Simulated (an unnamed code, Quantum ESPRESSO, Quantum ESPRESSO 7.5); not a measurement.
## Basis and cost in pwcond: vacuum gap of 4.5 Å between two Na(110) faces

Wanted: accuracy against time for the layer-matching basis. The junction: vacuum gap of 4.5 Å between two Na(110) faces.

Calculated with Quantum ESPRESSO 7.5; plane-wave DFT, PBE, GBRV ultrasoft pseudopotentials (cross-check by the unnamed code with PAW datasets).

## (1) Set-up

The cell holds 12 atoms: 12 Na. Cell: a = 4.200 Å, b = 3.637 Å, c = 37.168 Å, α = 90.0°, β = 90.0°, γ = 54.7°. It derives from Na. Regions: left lead, 6 atoms (6 Na); right lead, 6 atoms (6 Na). The structure is stacked along c, and the current runs across the ab planes.

Structure file:

```cif
data_structure
_symmetry_space_group_name_H-M 'P 1'
_symmetry_Int_Tables_number 1
_cell_length_a 4.2000
_cell_length_b 3.6373
_cell_length_c 37.1683
_cell_angle_alpha 90.000
_cell_angle_beta 90.000
_cell_angle_gamma 54.736
_cell_volume 463.61
loop_
_atom_site_label
_atom_site_type_symbol
_atom_site_fract_x
_atom_site_fract_y
_atom_site_fract_z
_atom_site_occupancy
Na1 Na 0.00000 0.00000 0.00000 1
Na2 Na 0.50000 0.00000 0.07990 1
Na3 Na 0.00000 0.00000 0.15981 1
Na4 Na 0.50000 0.00000 0.23971 1
Na5 Na 0.00000 0.00000 0.31961 1
Na6 Na 0.50000 0.00000 0.39951 1
Na7 Na 0.00000 0.00000 0.52058 1
Na8 Na 0.50000 0.00000 0.60049 1
Na9 Na 0.00000 0.00000 0.68039 1
Na10 Na 0.50000 0.00000 0.76029 1
Na11 Na 0.00000 0.00000 0.84019 1
Na12 Na 0.50000 0.00000 0.92010 1
```

## (2) Ground state

One periodic cell holds a stretch of lead, the junction and more lead; the atoms stay as built.

scf.in

```
&control
  prefix = 'scf'
  outdir = './out'
  pseudo_dir = './pseudo'
  calculation = 'scf'
  tprnfor = .true.
/
&system
  ibrav = 0
  nat = 12
  ntyp = 1
  ecutwfc = 40
  ecutrho = 200
  occupations = 'smearing'
  smearing = 'mv'
  degauss = 0.01
/
&electrons
  conv_thr = 1e-07
  mixing_beta = 0.25
  electron_maxstep = 120
  mixing_mode = 'local-TF'
/
ATOMIC_SPECIES
  Na  22.9898  na_pbe_v1.5.uspp.F.UPF
CELL_PARAMETERS angstrom
  4.20000000000000 0.00000000000000 0.00000000000000
  2.10000000000000 2.96984848098350 0.00000000000000
  0.00000000000000 0.00000000000000 37.16833329081850
ATOMIC_POSITIONS crystal
  Na  0.000000000000 0.000000000000 0.000000000000
  Na  0.500000000000 0.000000000000 0.079902654169
  Na  0.000000000000 0.000000000000 0.159805308338
  Na  0.500000000000 0.000000000000 0.239707962508
  Na  0.000000000000 0.000000000000 0.319610616677
  Na  0.500000000000 0.000000000000 0.399513270846
  Na  0.000000000000 0.000000000000 0.520584074985
  Na  0.500000000000 0.000000000000 0.600486729154
  Na  0.000000000000 0.000000000000 0.680389383323
  Na  0.500000000000 0.000000000000 0.760292037492
  Na  0.000000000000 0.000000000000 0.840194691662
  Na  0.500000000000 0.000000000000 0.920097345831
K_POINTS automatic
  7 8 1 0 0 0
```

Launch:

```bash
OMP_NUM_THREADS=1 mpirun -n 4 pw.x -nk 4 -in scf.in > scf.out
```

The log of the run:

```text
Program PWSCF v.7.5 starts
[citation notice left out]

     Parallel version (MPI & OpenMP), running on       4 processor cores
     Number of MPI processes:                 4
     Threads/MPI process:                     1

     MPI processes distributed on     1 nodes
[...]
Current dimensions of program PWSCF are:
     Max number of different atomic species (ntypx) = 10
     Max number of k-points (npk) =  40000
     Max angular momentum in pseudopotentials (lmaxx) =  4
     Message from routine setup:
     using ibrav=0 with symmetry is DISCOURAGED, use correct ibrav instead

     K-points division:     npool     =       4
     Subspace diagonalization in iterative solution of the eigenvalue problem:
     a serial algorithm will be used

     G-vector sticks info
     --------------------
     sticks:   dense  smooth     PW     G-vecs:    dense   smooth      PW
     Sum         709     561    181               149585   106775   19557

     Using Slab Decomposition

     bravais-lattice index     =            0
     lattice parameter (alat)  =       7.9368  a.u.
     unit-cell volume          =    3128.6233 (a.u.)^3
     number of atoms/cell      =           12
     number of atomic types    =            1
     number of electrons       =       108.00
     number of Kohn-Sham states=           65
     kinetic-energy cutoff     =      40.0000  Ry
     charge density cutoff     =     200.0000  Ry
     scf convergence threshold =      1.0E-07
     mixing beta               =       0.2500
     number of iterations used =            8  local-TF  mixing
     Exchange-correlation=  SLA  PW   PBX  PBC
                           (   1   4   3   4   0   0   0)

     celldm(1)=   7.936850  celldm(2)=   0.000000  celldm(3)=   0.000000
     celldm(4)=   0.000000  celldm(5)=   0.000000  celldm(6)=   0.000000

     crystal axes: (cart. coord. in units of alat)
               a(1) = (   1.000000   0.000000   0.000000 )
               a(2) = (   0.500000   0.707107   0.000000 )
               a(3) = (   0.000000   0.000000   8.849603 )

     reciprocal axes: (cart. coord. in units 2 pi/alat)
               b(1) = (  1.000000 -0.707107  0.000000 )
               b(2) = (  0.000000  1.414214  0.000000 )
               b(3) = (  0.000000  0.000000  0.112999 )

     PseudoPot. # 1 for Na read from file:
     ./pseudo/na_pbe_v1.5.uspp.F.UPF
     Pseudo is Ultrasoft, Zval =  9.0
     Generated by new atomic code, or converted to UPF format
     Using radial grid of  819 points,  5 beta functions with:
                l(1) =   0
                l(2) =   0
                l(3) =   1
                l(4) =   1
                l(5) =   2
     Q(r) pseudized with  8 coefficients,  rinner =    1.250   1.250   1.250
                                                       1.250   1.250

     atomic species   valence    mass     pseudopotential
     Na                9.00    22.98980     Na( 1.00)

      4 Sym. Ops. (no inversion) found

   Cartesian axes

     site n.     atom                  positions (alat units)
         1        Na     tau(   1) = (   0.0000000   0.0000000   0.0000000  )
         2        Na     tau(   2) = (   0.5000000   0.0000000   0.7071068  )
         3        Na     tau(   3) = (   0.0000000   0.0000000   1.4142136  )
         4        Na     tau(   4) = (   0.5000000   0.0000000   2.1213203  )
         5        Na     tau(   5) = (   0.0000000   0.0000000   2.8284271  )
         6        Na     tau(   6) = (   0.5000000   0.0000000   3.5355339  )
         7        Na     tau(   7) = (   0.0000000   0.0000000   4.6069625  )
         8        Na     tau(   8) = (   0.5000000   0.0000000   5.3140693  )
         9        Na     tau(   9) = (   0.0000000   0.0000000   6.0211760  )
        10        Na     tau(  10) = (   0.5000000   0.0000000   6.7282828  )
        11        Na     tau(  11) = (   0.0000000   0.0000000   7.4353896  )
        12        Na     tau(  12) = (   0.5000000   0.0000000   8.1424964  )

     number of k points=    29  Marzari-Vanderbilt smearing, width (Ry)=  0.0100
                       cart. coord. in units 2pi/alat
        k(    1) = (   0.0000000   0.0000000   0.0000000), wk =   0.0357143
        k(    2) = (   0.0000000   0.1767767   0.0000000), wk =   0.0714286
        k(    3) = (   0.0000000   0.3535534   0.0000000), wk =   0.0714286
        k(    4) = (   0.0000000   0.5303301   0.0000000), wk =   0.0714286
        k(    5) = (   0.0000000  -0.7071068   0.0000000), wk =   0.0357143
        k(    6) = (   0.1428571  -0.1010153   0.0000000), wk =   0.0714286
        k(    7) = (   0.1428571   0.0757614   0.0000000), wk =   0.0714286
        k(    8) = (   0.1428571   0.2525381   0.0000000), wk =   0.0714286
        k(    9) = (   0.1428571   0.4293148   0.0000000), wk =   0.0714286
        k(   10) = (   0.1428571  -0.8081220   0.0000000), wk =   0.0714286
[...]
k(   29) = (   0.4285714  -0.4798225   0.0000000), wk =   0.0714286

     Dense  grid:   149585 G-vectors     FFT dimensions: (  36,  32, 320)

     Smooth grid:   106775 G-vectors     FFT dimensions: (  32,  27, 288)

     Estimated max dynamical RAM per process >     320.17 MB

     Estimated total dynamical RAM >       1.14 GB

     Initial potential from superposition of free atoms

     starting charge     107.9245, renormalised to     108.0000
     Starting wfcs are   60 randomized atomic wfcs +    5 random wfcs

     total cpu time spent up to now is        5.8 secs

     per-process dynamical memory:   220.5 Mb

     Self-consistent Calculation

     iteration #  1     ecut=    40.00 Ry     beta= 0.25
     Davidson diagonalization with overlap
     ethr =  1.00E-02,  avg # of iterations =  5.8

     Threshold (ethr) on eigenvalues was too large:
     Diagonalizing with lowered threshold

     Davidson diagonalization with overlap
     ethr =  1.29E-04,  avg # of iterations =  7.6

     total cpu time spent up to now is       45.2 secs

     total energy              =   -1144.13752454 Ry
     estimated scf accuracy    <       0.14725062 Ry

     iteration #  2     ecut=    40.00 Ry     beta= 0.25
[...]
total energy              =   -1144.12958501 Ry
     estimated scf accuracy    <       0.09847882 Ry

     iteration #  3     ecut=    40.00 Ry     beta= 0.25
[...]
total energy              =   -1144.13273265 Ry
     estimated scf accuracy    <       0.00118282 Ry

     iteration #  4     ecut=    40.00 Ry     beta= 0.25
[...]
total energy              =   -1144.13265931 Ry
     estimated scf accuracy    <       0.00081213 Ry

     iteration #  5     ecut=    40.00 Ry     beta= 0.25
[...]
total energy              =   -1144.13265311 Ry
     estimated scf accuracy    <       0.00013992 Ry

     iteration #  6     ecut=    40.00 Ry     beta= 0.25
[...]
total energy              =   -1144.13265753 Ry
     estimated scf accuracy    <       0.00003670 Ry

     iteration #  7     ecut=    40.00 Ry     beta= 0.25
[...]
total energy              =   -1144.13266245 Ry
     estimated scf accuracy    <       0.00000478 Ry

     iteration #  8     ecut=    40.00 Ry     beta= 0.25
[...]
total energy              =   -1144.13266312 Ry
     estimated scf accuracy    <       0.00000389 Ry

     iteration #  9     ecut=    40.00 Ry     beta= 0.25
[...]
total energy              =   -1144.13266399 Ry
     estimated scf accuracy    <       0.00000013 Ry

     iteration # 10     ecut=    40.00 Ry     beta= 0.25
[...]
End of self-consistent calculation

          k = 0.0000 0.0000 0.0000 ( 13237 PWs)   bands (ev):

   -51.7568 -51.7568 -51.5945 -51.5945 -51.5811 -51.5811 -51.5751 -51.5741
   -51.5696 -51.5696 -51.5589 -51.5589 -23.6766 -23.6760 -23.6655 -23.6655
   -23.6639 -23.6639 -23.5229 -23.5226 -23.5100 -23.5073 -23.5073 -23.5057
   -23.5054 -23.5009 -23.5009 -23.4985 -23.4941 -23.4941 -23.4907 -23.4881
   -23.4881 -23.4879 -23.4857 -23.4816 -23.4811 -23.4810 -23.4800 -23.4790
   -23.4776 -23.4774 -23.4756 -23.4756 -23.4700 -23.4700 -23.4650 -23.4650
    -1.8287  -1.7406  -1.6314  -1.4031  -1.2419  -0.8386  -0.6458  -0.0519
     0.1289   0.9522   1.0717   2.0475   2.3004   3.5046   3.6458   5.0839
     5.1513

          k = 0.0000 0.1768 0.0000 ( 13271 PWs)   bands (ev):

   -51.7566 -51.7566 -51.5942 -51.5942 -51.5809 -51.5809 -51.5748 -51.5738
   -51.5693 -51.5693 -51.5586 -51.5586 -23.6758 -23.6753 -23.6684 -23.6684
   -23.6674 -23.6674 -23.5218 -23.5215 -23.5092 -23.5092 -23.5089 -23.5058
   -23.5056 -23.5046 -23.5045 -23.4979 -23.4960 -23.4960 -23.4927 -23.4927
   -23.4926 -23.4882 -23.4876 -23.4852 -23.4851 -23.4819 -23.4817 -23.4808
   -23.4800 -23.4798 -23.4772 -23.4770 -23.4719 -23.4719 -23.4695 -23.4695
    -1.5541  -1.4665  -1.3577  -1.1306  -0.9701  -0.5687  -0.3767   0.2145
     0.3943   1.2143   1.3315   2.2942   2.5659   3.7560   3.9001   5.3247
     5.3934

          k = 0.0000 0.3536 0.0000 ( 13295 PWs)   bands (ev):

   -51.7560 -51.7560 -51.5936 -51.5936 -51.5802 -51.5802 -51.5741 -51.5732
   -51.5687 -51.5687 -51.5580 -51.5580 -23.6792 -23.6791 -23.6740 -23.6736
   -23.6719 -23.6719 -23.5191 -23.5190 -23.5166 -23.5166 -23.5139 -23.5139
   -23.5061 -23.5039 -23.5039 -23.5025 -23.5024 -23.5006 -23.5006 -23.4982
   -23.4981 -23.4975 -23.4936 -23.4922 -23.4906 -23.4905 -23.4863 -23.4860
   -23.4852 -23.4810 -23.4802 -23.4802 -23.4764 -23.4764 -23.4763 -23.4762
    -0.7386  -0.6523  -0.5449  -0.3212  -0.1625   0.2329   0.4231   1.0059
     1.1833   1.9923   2.1049   3.0354   3.3444   4.4963   4.6418   6.0158
     6.0825

          k = 0.0000 0.5303 0.0000 ( 13398 PWs)   bands (ev):

   -51.7553 -51.7553 -51.5929 -51.5929 -51.5796 -51.5796 -51.5734 -51.5726
   -51.5681 -51.5681 -51.5574 -51.5574 -23.6899 -23.6898 -23.6765 -23.6764
   -23.6722 -23.6719 -23.5276 -23.5276 -23.5185 -23.5185 -23.5165 -23.5164
   -23.5146 -23.5146 -23.5100 -23.5065 -23.5052 -23.5052 -23.5036 -23.5023
   -23.5008 -23.5008 -23.5006 -23.5003 -23.4968 -23.4938 -23.4909 -23.4909
   -23.4908 -23.4896 -23.4853 -23.4809 -23.4809 -23.4807 -23.4754 -23.4754
     0.5930   0.6772   0.7826   1.0004   1.1567   1.5416   1.7300   2.2966
     2.4731   3.2586   3.3710   4.2723   4.5654   4.7438   4.8225   4.9230
     5.1226

          k = 0.0000-0.7071 0.0000 ( 13380 PWs)   bands (ev):

   -51.7551 -51.7551 -51.5927 -51.5927 -51.5794 -51.5794 -51.5732 -51.5724
   -51.5678 -51.5678 -51.5571 -51.5571 -23.6943 -23.6942 -23.6783 -23.6783
   -23.6715 -23.6711 -23.5321 -23.5321 -23.5204 -23.5204 -23.5191 -23.5191
   -23.5154 -23.5153 -23.5149 -23.5107 -23.5071 -23.5071 -23.5055 -23.5049
   -23.5043 -23.5018 -23.4997 -23.4996 -23.4987 -23.4954 -23.4954 -23.4932
   -23.4926 -23.4914 -23.4850 -23.4828 -23.4828 -23.4806 -23.4751 -23.4750
     2.2046   2.2821   2.3820   2.5818   2.6684   2.7349   2.7552   2.8629
     3.0861   3.0899   3.2400   3.2853   3.6292   3.8005   3.8093   4.0126
     4.3590

          k = 0.1429-0.1010 0.0000 ( 13284 PWs)   bands (ev):

   -51.7567 -51.7567 -51.5943 -51.5943 -51.5810 -51.5810 -51.5748 -51.5739
   -51.5694 -51.5694 -51.5587 -51.5587 -23.6760 -23.6754 -23.6696 -23.6696
   -23.6648 -23.6648 -23.5216 -23.5215 -23.5117 -23.5113 -23.5080 -23.5048
   -23.5047 -23.5029 -23.5029 -23.4996 -23.4974 -23.4974 -23.4917 -23.4917
   -23.4900 -23.4900 -23.4847 -23.4846 -23.4839 -23.4831 -23.4814 -23.4806
   -23.4776 -23.4775 -23.4771 -23.4771 -23.4729 -23.4729 -23.4668 -23.4668
    -1.5597  -1.4720  -1.3633  -1.1361  -0.9756  -0.5742  -0.3822   0.2090
     0.3887   1.2086   1.3258   2.2889   2.5579   3.7465   3.8884   5.3063
     5.3730

[...]
the Fermi energy is     1.4542 ev

!    total energy              =   -1144.13266484 Ry
     estimated scf accuracy    <       0.00000002 Ry
     smearing contrib. (-TS)   =       0.00034915 Ry
     internal energy E=F+TS    =   -1144.13301399 Ry

     The total energy is F=E-TS. E is the sum of the following terms:
     one-electron contribution =   -1137.61833105 Ry
     hartree contribution      =     572.64301569 Ry
     xc contribution           =    -171.69888985 Ry
     ewald contribution        =    -407.45880878 Ry

     convergence has been achieved in  10 iterations

     Forces acting on atoms (cartesian axes, Ry/au):

     atom    1 type  1   force =     0.00000000    0.00000000   -0.00051350
     atom    2 type  1   force =     0.00000000    0.00000000    0.00007888
     atom    3 type  1   force =     0.00000000    0.00000000    0.00001364
     atom    4 type  1   force =     0.00000000    0.00000000    0.00020363
     atom    5 type  1   force =     0.00000000    0.00000000    0.00016728
     atom    6 type  1   force =     0.00000000    0.00000000    0.00513724
     atom    7 type  1   force =     0.00000000    0.00000000   -0.00513667
     atom    8 type  1   force =     0.00000000    0.00000000   -0.00016831
     atom    9 type  1   force =     0.00000000    0.00000000   -0.00020323
     atom   10 type  1   force =     0.00000000    0.00000000   -0.00001420
     atom   11 type  1   force =     0.00000000   -0.00000000   -0.00007847
     atom   12 type  1   force =     0.00000000    0.00000000    0.00051370

     Total force =     0.007311     Total SCF correction =     0.000187

[...]
=------------------------------------------------------------------------------=
   JOB DONE.
=------------------------------------------------------------------------------=
```

Run time: 3.2 min. Hardware: 4 MPI ranks of Arm Neoverse V1, shared host; peak memory 1.3 GiB.

Read from the output:

```
free energy  : -15566.7179 eV
Fermi energy : 1.454 eV
```

The program's own clock; routines nest. Time by routine:

```tsv
routine	wall time (s)	calls
PWSCF	194	1
electrons	186	1
c_bands	155.1	11
cegterg	140.3	88
h_psi	101.5	353
fftw	91.01	31712
vloc_psi	78.85	353
sum_band	26.08	11
calbec	17.24	473
h_psi:calbec	10.92	353
add_vuspsi	10.79	353
s_psi	10.76	353
init_run	5.78	1
wfcinit	5.27	1
```

The run needed 10 iterations to bring the estimated error under 1e-07 Ry; the largest force on any atom, held or free, is 0.13 eV/Å.

(Part 1 of 4 ends here.)

[Logs are printed without paths, hosts, clocks, repeated set-up lines and the standing remarks that a program may print on its own settings, such as how far it seeks lower states.]

[Hosts, paths, dates, database ids (printed as entryN), source tags and the programs' standing remarks are cut or masked in the printed files.]

[Maps of the electrostatic potential energy from the unnamed code leave out the sawtooth potential of an applied field or a dipole correction, so their vacuum need not be flat; planar profiles and work functions include it.]
